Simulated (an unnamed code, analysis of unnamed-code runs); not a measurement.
# Al5AgS8 (F-43m), nudged elastic band: H transfer from S to S (q = +1)

Aim: the barrier of one jump in Al5AgS8 (F-43m) at charge +1: H transfer from S to S. The model is a cell of 56 host atoms with 1 H put in; H is the atom that moves.

Calculated with the unnamed code; plane-wave PAW DFT, PBEsol; nudged elastic band between two relaxed defect structures at fixed charge in a uniform background.

### Step 1. Set-up

The cell holds 57 atoms: 20 Al, 4 Ag, 32 S and 1 H. Cell: a = 10.073 Å, b = 10.073 Å, c = 10.073 Å, α = 90.0°, β = 90.0°, γ = 90.0°. It derives from Al5AgS8 (space group F-43m). Nearest the centre at fractional (0.633, 0.750, 0.750): H57 at 0.31 Å, S48 at 1.66 Å, S52 at 1.66 Å, Al4 at 1.88 Å, Al16 at 1.88 Å, S44 at 2.87 Å, S56 at 2.87 Å, Al12 at 3.12 Å. The cell carries charge +1.

The cell's shortest repeat is 10.1 Å.

### Step 2. Relaxation of the start point, charge +1

A barrier is counted from a minimum, so both ends are relaxed first. Small random displacements break the symmetry of the ideal sites, so that the defect can distort if it gains by it. The charge of +1 is set by the electron count, and a uniform background keeps the cell neutral.

qp1.start/input.yaml reads:

```yaml
crystal:
  lattice:
    - [10.0726001, 0.0, 0.0]
    - [0.0, 0.0, -10.0726001]
    - [0.0, 10.0726001, 0.0]
  atoms:
    - { symbol: Al, position: [0.11855736, 0.38144264, 0.61855736] }
    - { symbol: Al, position: [0.11855736, 0.88144264, 0.11855736] }
    - { symbol: Al, position: [0.61855736, 0.38144264, 0.11855736] }
    - { symbol: Al, position: [0.61855736, 0.88144264, 0.61855736] }
    - { symbol: Al, position: [0.38144264, 0.38144264, 0.88144264] }
    - { symbol: Al, position: [0.38144264, 0.88144264, 0.38144264] }
    - { symbol: Al, position: [0.88144264, 0.38144264, 0.38144264] }
    - { symbol: Al, position: [0.88144264, 0.88144264, 0.88144264] }
    - { symbol: Al, position: [0.38144264, 0.11855736, 0.61855736] }
    - { symbol: Al, position: [0.38144264, 0.61855736, 0.11855736] }
    - { symbol: Al, position: [0.88144264, 0.11855736, 0.11855736] }
    - { symbol: Al, position: [0.88144264, 0.61855736, 0.61855736] }
    - { symbol: Al, position: [0.11855736, 0.11855736, 0.88144264] }
    - { symbol: Al, position: [0.11855736, 0.61855736, 0.38144264] }
    - { symbol: Al, position: [0.61855736, 0.11855736, 0.38144264] }
    - { symbol: Al, position: [0.61855736, 0.61855736, 0.88144264] }
    - { symbol: Al, position: [0.0, 0.0, 0.5] }
    - { symbol: Al, position: [0.0, 0.5, 0.0] }
    - { symbol: Al, position: [0.5, 0.0, 0.0] }
    - { symbol: Al, position: [0.5, 0.5, 0.5] }
    - { symbol: Ag, position: [0.25, 0.25, 0.25] }
    - { symbol: Ag, position: [0.25, 0.75, 0.75] }
    - { symbol: Ag, position: [0.75, 0.25, 0.75] }
    - { symbol: Ag, position: [0.75, 0.75, 0.25] }
    - { symbol: S, position: [0.38614673, 0.11385327, 0.38614673] }
    - { symbol: S, position: [0.38614673, 0.61385327, 0.88614673] }
    - { symbol: S, position: [0.88614673, 0.11385327, 0.88614673] }
    - { symbol: S, position: [0.88614673, 0.61385327, 0.38614673] }
    - { symbol: S, position: [0.11385327, 0.11385327, 0.11385327] }
    - { symbol: S, position: [0.11385327, 0.61385327, 0.61385327] }
    - { symbol: S, position: [0.61385327, 0.11385327, 0.61385327] }
    - { symbol: S, position: [0.61385327, 0.61385327, 0.11385327] }
    - { symbol: S, position: [0.11385327, 0.38614673, 0.38614673] }
    - { symbol: S, position: [0.11385327, 0.88614673, 0.88614673] }
    - { symbol: S, position: [0.61385327, 0.38614673, 0.88614673] }
    - { symbol: S, position: [0.61385327, 0.88614673, 0.38614673] }
    - { symbol: S, position: [0.38614673, 0.38614673, 0.11385327] }
    - { symbol: S, position: [0.38614673, 0.88614673, 0.61385327] }
    - { symbol: S, position: [0.88614673, 0.38614673, 0.61385327] }
    - { symbol: S, position: [0.88614673, 0.88614673, 0.11385327] }
    - { symbol: S, position: [0.36634011, 0.13365989, 0.86634011] }
    - { symbol: S, position: [0.36634011, 0.63365989, 0.36634011] }
    - { symbol: S, position: [0.86634011, 0.13365989, 0.36634011] }
    - { symbol: S, position: [0.86634011, 0.63365989, 0.86634011] }
    - { symbol: S, position: [0.13365989, 0.13365989, 0.63365989] }
    - { symbol: S, position: [0.13365989, 0.63365989, 0.13365989] }
    - { symbol: S, position: [0.63365989, 0.13365989, 0.13365989] }
    - { symbol: S, position: [0.63365989, 0.63365989, 0.63365989] }
    - { symbol: S, position: [0.13365989, 0.36634011, 0.86634011] }
    - { symbol: S, position: [0.13365989, 0.86634011, 0.36634011] }
    - { symbol: S, position: [0.63365989, 0.36634011, 0.36634011] }
    - { symbol: S, position: [0.63365989, 0.86634011, 0.86634011] }
    - { symbol: S, position: [0.36634011, 0.36634011, 0.63365989] }
    - { symbol: S, position: [0.36634011, 0.86634011, 0.13365989] }
    - { symbol: S, position: [0.86634011, 0.36634011, 0.13365989] }
    - { symbol: S, position: [0.86634011, 0.86634011, 0.63365989] }
    - { symbol: H, position: [0.633469, 0.727899, 0.727899] }
total_charge: 1
basis:
  ecutwfc: 420
  xc_grid: 2
hamiltonian:
  xc: pbesol
kpoints:
  mp_grid: { grid: [1, 1, 1], shift: [0.25, 0.25, 0.25] }
scf:
  occupations: { method: fixed }
  max_iter: 120
output:
  forces: true
relax:
  f_tol: 0.02
  max_steps: 70
  random_displacement: { amplitude: 0.03, seed: 5753 }
```

Run with:

```sh
$ dft run input.yaml --threads 4 --pin off --max-ram 7536MiB --backend cpu --events-out ev --progress --plain --runs-dir out
```

Numbers of over 12 decimals in the logs are rounded to 6 here.

Log:

```text
[... repeated set-up lines and file paths are left out, and long positions are rounded to six places ...]
The last accepted step is kept in <dir> (removed where the run ends without a failure and the disk answers)
Engine: dft, aarch64-unknown-linux-gnu
Pseudopotentials: kind: paw
Pseudopotential: Al, paw, valence charge 3, recommended cutoff 420 eV (normal), Al.paw
Pseudopotential: Ag, paw, valence charge 19, recommended cutoff 420 eV (normal), Ag.paw
Pseudopotential: S, paw, valence charge 6, recommended cutoff 420 eV (normal), S.paw
Pseudopotential: H, paw, valence charge 1, recommended cutoff 420 eV (normal), H.paw
Functional definition: PBEsol
  exchange = pbesol_x
  correlation = pbesol_c
Crystal: 57 atoms, lattice volume = 1021.939 Å³
Basis set: ecut = 420 eV, 20005 PW (Γ), exchange–correlation on 144×144×144 points (8 copies of the dense FFT grid, shifted against one another)
Bands: 221, of which v1, the nominal top of the filled ones, is band 164 counted from 1 (163 counted from 0)
Symmetry: 1 space group operations
k-points: 1
Non-local potential: Al, projectors of the file, l = 0: 2, l = 1: 2, l = 2: 1
Non-local potential: Ag, projectors of the file, l = 0: 3, l = 1: 2, l = 2: 2, l = 3: 1
Non-local potential: S, projectors of the file, l = 0: 2, l = 1: 2, l = 2: 2
Non-local potential: H, projectors of the file, l = 0: 2, l = 1: 1
PAW form: soft (Blöchl's): semilocal exchange-correlation on the pseudo side does not see the compensation charge
PAW frozen core: Al, regenerated for the run's functional, and the local potential with it (the file was generated under x = pbe(κ = 0.804, μ = 0.219515), c = pbe(β = 0.066725))
PAW frozen core: Ag, regenerated for the run's functional, and the local potential with it (the file was generated under x = pbe(κ = 0.804, μ = 0.219515), c = pbe(β = 0.066725))
PAW frozen core: S, regenerated for the run's functional, and the local potential with it (the file was generated under x = pbe(κ = 0.804, μ = 0.219515), c = pbe(β = 0.066725))
PAW one-centre angular grid: Al, 110 points (default); XC on 64 Gauss nodes
PAW one-centre angular grid: Ag, 590 points (default); XC on 64 Gauss nodes
PAW one-centre angular grid: S, 110 points (default); XC on 64 Gauss nodes
PAW one-centre angular grid: H, 110 points (default); XC on 64 Gauss nodes
Initial density: superposition of atomic densities (neutral atoms scaled as one to the charged cell's electrons: chi_scale 0, normalization atom), corrected by the library's trained network
Initial wavefunctions: pseudopotential atomic-orbital guess
Functional: x = pbesol(κ = 0.804, μ = 0.123457), c = pbesol(β = 0.046)
SCF iter   1: F=—  HF=-68973.273359 eV  |F-HF|=—  |Δ(HF+E_count)|=         —  Δρ=6.84e-3  dr2=1.12e0  ethr=1.77e-3  ⟨swp⟩=5.0  Hψ=712  notcnv=0  defer=55
preconditioner: auto → Resta (q_TF=auto, 2.258 Å⁻¹)  ε∞=4.9  [insulator: Δε(μ)=1.807 eV  Ē_g=10.089 eV  n_scr=202 (ndim 8)  ℏωp=20.0 eV  f_vac=0.000  ε∞_Penn≈4.9]
SCF iter   2: F=—  HF=-68973.024412 eV  |F-HF|=—  |Δ(HF+E_count)|=   2.49e-1  Δρ=2.96e-3  dr2=1.65e-1  ethr=3.41e-4  ⟨swp⟩=3.0  Hψ=321  notcnv=0  defer=55
SCF iter   3: F=—  HF=-68972.988422 eV  |F-HF|=—  |Δ(HF+E_count)|=   3.60e-2  Δρ=1.29e-3  dr2=4.68e-2  ethr=5.04e-5  ⟨swp⟩=3.0  Hψ=291  notcnv=0  defer=45
automatic band count: iteration 3 solves 211 bands in place of 221: the levels show a gap, and the empty bands left out lie too high to hold charge; the band table lists the bands solved (type scf.n_extra_bands for more)
SCF iter   4: F=—  HF=-68972.975208 eV  |F-HF|=—  |Δ(HF+E_count)|=   1.32e-2  Δρ=4.37e-4  dr2=3.43e-3  ethr=1.43e-5  ⟨swp⟩=3.0  Hψ=323  notcnv=0  defer=45
SCF iter   5: F=—  HF=-68972.974488 eV  |F-HF|=—  |Δ(HF+E_count)|=   7.20e-4  Δρ=1.15e-4  dr2=1.83e-4  ethr=1.05e-6  ⟨swp⟩=2.0  Hψ=327  notcnv=0  defer=45
SCF iter   6: F=—  HF=-68972.974536 eV  |F-HF|=—  |Δ(HF+E_count)|=   4.76e-5  Δρ=3.47e-5  dr2=1.56e-5  ethr=5.58e-8  ⟨swp⟩=2.0  Hψ=330  notcnv=0  defer=45
SCF iter   7: F=-68972.974538 eV  HF=-68972.974541 eV  |F-HF|=3.04e-6  |Δ(HF+E_count)|=   4.89e-6  Δρ=2.06e-5  dr2=4.58e-6  ethr=3.05e-9  ⟨swp⟩=4.0  Hψ=645  notcnv=0
SCF 1 converged in 7 iterations: F = -68972.974538 eV  dr2 = 4.58e-6
  greatest PAW one-centre occupation: 1.001 electrons in one spin orbital (limit 2), on the Ag atom at site 22 (counted from 0), in its partial waves of l = 0
relax step   1: F+E_penalty+E_count = -68972.97453779 eV  Δ(F+E_penalty+E_count) = +0.000e0 eV  max|allowed force component| = 2.329e0 eV/Å  Δτ_max = 0.0000 Å  (7 SCF iters, dr2 threshold 1.00e-5 eV, accepted)
[... the SCF cycles and remarks between the steps are left out from here to the last step ...]
relax step   2: F+E_penalty+E_count = -68973.99217305 eV  Δ(F+E_penalty+E_count) = -1.018e0 eV  max|allowed force component| = 9.746e-1 eV/Å  Δτ_max = 0.1960 Å  (6 SCF iters, dr2 threshold 1.00e-4 eV, accepted)
relax step   3: F+E_penalty+E_count = -68974.28428798 eV  Δ(F+E_penalty+E_count) = -2.921e-1 eV  max|allowed force component| = 4.562e-1 eV/Å  Δτ_max = 0.1927 Å  (5 SCF iters, dr2 threshold 5.94e-5 eV, accepted)
relax step   4: F+E_penalty+E_count = -68974.41316212 eV  Δ(F+E_penalty+E_count) = -1.289e-1 eV  max|allowed force component| = 6.963e-1 eV/Å  Δτ_max = 0.1962 Å  (5 SCF iters, dr2 threshold 3.65e-5 eV, accepted)
relax step   5: F+E_penalty+E_count = -68974.54129188 eV  Δ(F+E_penalty+E_count) = -1.281e-1 eV  max|allowed force component| = 6.066e-1 eV/Å  Δτ_max = 0.1951 Å  (4 SCF iters, dr2 threshold 1.00e-4 eV, accepted)
relax step   6: F+E_penalty+E_count = -68974.64935150 eV  Δ(F+E_penalty+E_count) = -1.081e-1 eV  max|allowed force component| = 4.241e-1 eV/Å  Δτ_max = 0.2000 Å  (4 SCF iters, dr2 threshold 1.00e-4 eV, accepted)
relax step   7: F+E_penalty+E_count = -68974.72861962 eV  Δ(F+E_penalty+E_count) = -7.927e-2 eV  max|allowed force component| = 2.248e-1 eV/Å  Δτ_max = 0.1990 Å  (4 SCF iters, dr2 threshold 8.79e-5 eV, accepted)
relax step   8: F+E_penalty+E_count = -68974.78684362 eV  Δ(F+E_penalty+E_count) = -5.822e-2 eV  max|allowed force component| = 2.872e-1 eV/Å  Δτ_max = 0.2000 Å  (5 SCF iters, dr2 threshold 1.42e-5 eV, accepted)
relax step   9: F+E_penalty+E_count = -68974.84968798 eV  Δ(F+E_penalty+E_count) = -6.284e-2 eV  max|allowed force component| = 3.531e-1 eV/Å  Δτ_max = 0.1953 Å  (5 SCF iters, dr2 threshold 2.32e-5 eV, accepted)
relax step  10: F+E_penalty+E_count = -68974.88214912 eV  Δ(F+E_penalty+E_count) = -3.246e-2 eV  max|allowed force component| = 2.286e-1 eV/Å  Δτ_max = 0.2000 Å  (5 SCF iters, dr2 threshold 1.00e-4 eV, accepted)
relax step  11: F+E_penalty+E_count = -68974.88556701 eV  Δ(F+E_penalty+E_count) = -3.418e-3 eV  max|allowed force component| = 7.436e-2 eV/Å  Δτ_max = 0.0514 Å  (5 SCF iters, dr2 threshold 2.19e-5 eV, accepted)
relax step  12: F+E_penalty+E_count = -68974.89096362 eV  Δ(F+E_penalty+E_count) = -5.397e-3 eV  max|allowed force component| = 2.829e-2 eV/Å  Δτ_max = 0.0494 Å  (6 SCF iters, dr2 threshold 5.85e-7 eV, accepted)
SCF iter   1: F=—  HF=-68974.891168 eV  |F-HF|=—  |Δ(HF+E_count)|=         —  Δρ=1.99e-4  dr2=3.21e-4  ethr=8.77e-7  ⟨swp⟩=3.0  Hψ=379  notcnv=0  defer=45
automatic band count: iteration 1 solves 211 bands in place of 221: the levels show a gap, and the empty bands left out lie too high to hold charge; the band table lists the bands solved (type scf.n_extra_bands for more)
SCF iter   2: F=—  HF=-68974.891100 eV  |F-HF|=—  |Δ(HF+E_count)|=   6.75e-5  Δρ=1.08e-4  dr2=8.91e-5  ethr=9.80e-8  ⟨swp⟩=1.0  Hψ=219  notcnv=0  defer=45
SCF iter   3: F=—  HF=-68974.891336 eV  |F-HF|=—  |Δ(HF+E_count)|=   2.36e-4  Δρ=1.50e-5  dr2=2.69e-6  ethr=2.72e-8  ⟨swp⟩=2.0  Hψ=319  notcnv=0  defer=40
SCF iter   4: F=—  HF=-68974.891336 eV  |F-HF|=—  |Δ(HF+E_count)|=   1.97e-7  Δρ=9.72e-6  dr2=1.03e-6  ethr=8.19e-10  ⟨swp⟩=2.0  Hψ=334  notcnv=0  defer=40
SCF iter   5: F=-68974.891335 eV  HF=-68974.891335 eV  |F-HF|=4.20e-8  |Δ(HF+E_count)|=   2.06e-7  Δρ=2.57e-6  dr2=9.53e-8  ethr=3.05e-11  ⟨swp⟩=3.0  Hψ=815  notcnv=0
SCF 13 converged in 5 iterations: F = -68974.891335 eV  dr2 = 9.53e-8
relax step  13: F+E_penalty+E_count = -68974.89133543 eV  Δ(F+E_penalty+E_count) = -3.718e-4 eV  max|allowed force component| = 1.909e-2 eV/Å  Δτ_max = 0.0062 Å  (5 SCF iters, accepted)
SCF converged after 5 iterations
Free energy (F): -68974.891335 eV
Harris-Foulkes:  -68974.891335 eV  (|F-HF|=4.20e-8)
Internal energy: -68974.891335 eV  (E = F + TS)
E sigma→0 (E₀):  -68974.891335 eV
Fermi energy:    6.922047 eV
--- Per-component energies (eV) ---
  E_band       = -1347.574157
  E_kinetic    = 6058.769452
  E_local      = -20380.787079  (includes V_loc(G=0)·N_el)
  E_nonlocal   = 1431.352460
  E_hartree    = 8886.652353
  E_xc         = -4627.578322
  E_vxc        = -4356.789269  (∫ρ·V_xc dr)
  E_paw        = -43124.195141  (= ΣΔE_a)
  E_vpaw       = -1873.413359  (= ΣTr[D̂ρ^β])
  E_aug_tail   = 0.000106  (compensation charges beyond the density's cutoff)
  E_ewald      = -17222.761279
  E_core_change = 3.656114  (= ΣΔE_core)
  E_smearing   = -0.000000  (= −TS)
  E_closure    = 0.000000  (closes the sum)
  E_deformation_potential = 13.658378  (in the stress; not in F)
  Σ components = -68974.891335   (vs F -68974.891335, Δ=0.00e0)
--- Forces (eV/Å), atoms counted from 1 ---
  atom   1  Al    -0.00374897    -0.00021580    -0.00408581
  atom   2  Al    -0.00328450    -0.00015760    -0.00273704
  [... 1 atom left out ...]
  atom   4  Al    -0.00064223    -0.00072717    -0.00361648
  [... 3 atoms left out ...]
  atom   8  Al     0.00236749     0.00015494    -0.00639005
  [... 3 atoms left out ...]
  atom  12  Al    -0.00596954    -0.00431682     0.00580169
  [... 3 atoms left out ...]
  atom  16  Al     0.00418668     0.00813983     0.00069662
  [... 9 atoms left out ...]
  atom  26  S      0.00407525    -0.00105562    -0.00094424
  [... 17 atoms left out ...]
  atom  44  S     -0.00645897    -0.00343635    -0.00561867
  [... 3 atoms left out ...]
  atom  48  S      0.00555859    -0.01881999    -0.00871302
  [... 3 atoms left out ...]
  atom  52  S     -0.00038403    -0.00629098     0.00380038
  [... 3 atoms left out ...]
  atom  56  S     -0.00153353     0.00873098    -0.00011448
  atom  57  H     -0.00815216     0.01909356     0.00311814
  max |Σ_I F_I| component: 2.91e-5 eV/Å
--- Relaxed structure (13 steps of the walk, 13 accepted, 0 SCFs on fresh bases) ---
  F+E_penalty+E_count = -68974.89133543 eV   max|allowed force component| = 1.909e-2 eV/Å
  atoms:
    - { symbol: Al, position: [0.121264, 0.380623, 0.618430] }
    - { symbol: Al, position: [0.120188, 0.883277, 0.117114] }
    [... 1 atom left out ...]
    - { symbol: Al, position: [0.620079, 0.889673, 0.614102] }
    [... 3 atoms left out ...]
    - { symbol: Al, position: [0.883976, 0.886458, 0.880326] }
    [... 3 atoms left out ...]
    - { symbol: Al, position: [0.901157, 0.621147, 0.626134] }
    [... 3 atoms left out ...]
    - { symbol: Al, position: [0.630954, 0.623485, 0.911838] }
    [... 9 atoms left out ...]
    - { symbol: S, position: [0.396482, 0.616802, 0.886270] }
    [... 17 atoms left out ...]
    - { symbol: S, position: [0.868662, 0.635864, 0.867765] }
    [... 3 atoms left out ...]
    - { symbol: S, position: [0.618317, 0.632908, 0.611856] }
    [... 3 atoms left out ...]
    - { symbol: S, position: [0.636102, 0.863376, 0.864314] }
    [... 3 atoms left out ...]
    - { symbol: S, position: [0.866178, 0.865139, 0.633540] }
    - { symbol: H, position: [0.518389, 0.631064, 0.708648] }
```

Elapsed: 71 s, on 4 threads of Arm Neoverse V2, shared host; peak memory 1.4 GiB; 4.5 min of CPU time.

Step by step:

```csv
step,energy less that of the first step (eV),largest force component (eV/Å)
1,0.0000,2.3285
2,-1.0176,0.9746
3,-1.3098,0.4562
4,-1.4386,0.6963
5,-1.5668,0.6066
6,-1.6748,0.4241
7,-1.7541,0.2248
8,-1.8123,0.2872
9,-1.8752,0.3531
10,-1.9076,0.2286
11,-1.9110,0.0744
12,-1.9164,0.0283
13,-1.9168,0.0191
```

The atoms that moved most (Å, from the sites as typed, ahead of the random displacement, the mean shift of all atoms taken out):

| atom | dx | dy | dz | length |
| --- | --- | --- | --- | --- |
| H57 | -1.159 | -0.191 | 0.976 | 1.527 |
| Al16 | 0.125 | 0.309 | -0.049 | 0.337 |
| S48 | -0.154 | -0.216 | 0.008 | 0.266 |
| Al20 | -0.111 | -0.167 | 0.102 | 0.225 |
| Al12 | 0.199 | 0.080 | -0.026 | 0.216 |
| S32 | 0.008 | 0.200 | 0.010 | 0.200 |
| S30 | 0.126 | 0.012 | -0.003 | 0.127 |
| Ag24 | 0.087 | 0.051 | -0.054 | 0.114 |

Neighbours of H57 at the end:

```
atom  distance (Å)
 S48         1.401
 S26         2.175
Al16         2.341
Al20         2.696
Ag22         2.939
 Al4         2.957
 S52         3.056
 S38         3.072
```

This step gave:

| Quantity | Value |
| --- | --- |
| free energy | -68974.8913 eV |
| r.m.s. move of the farther half of the atoms | 0.03585 Å |
| largest move from the ideal geometry of this structure, a common shift of the far atoms taken out | 1.550 Å |

The relaxation gained 1.917 eV and ended with a largest force component of 0.019 eV/Å.

(Continued in part 2 of 5.)

[Logs are printed without paths, hosts, clocks, repeated set-up lines and the standing remarks that a program may print on its own settings, such as how far it seeks lower states.]

[Hosts, paths, dates, database ids (printed as entryN), source tags and the programs' standing remarks are cut or masked in the printed files.]
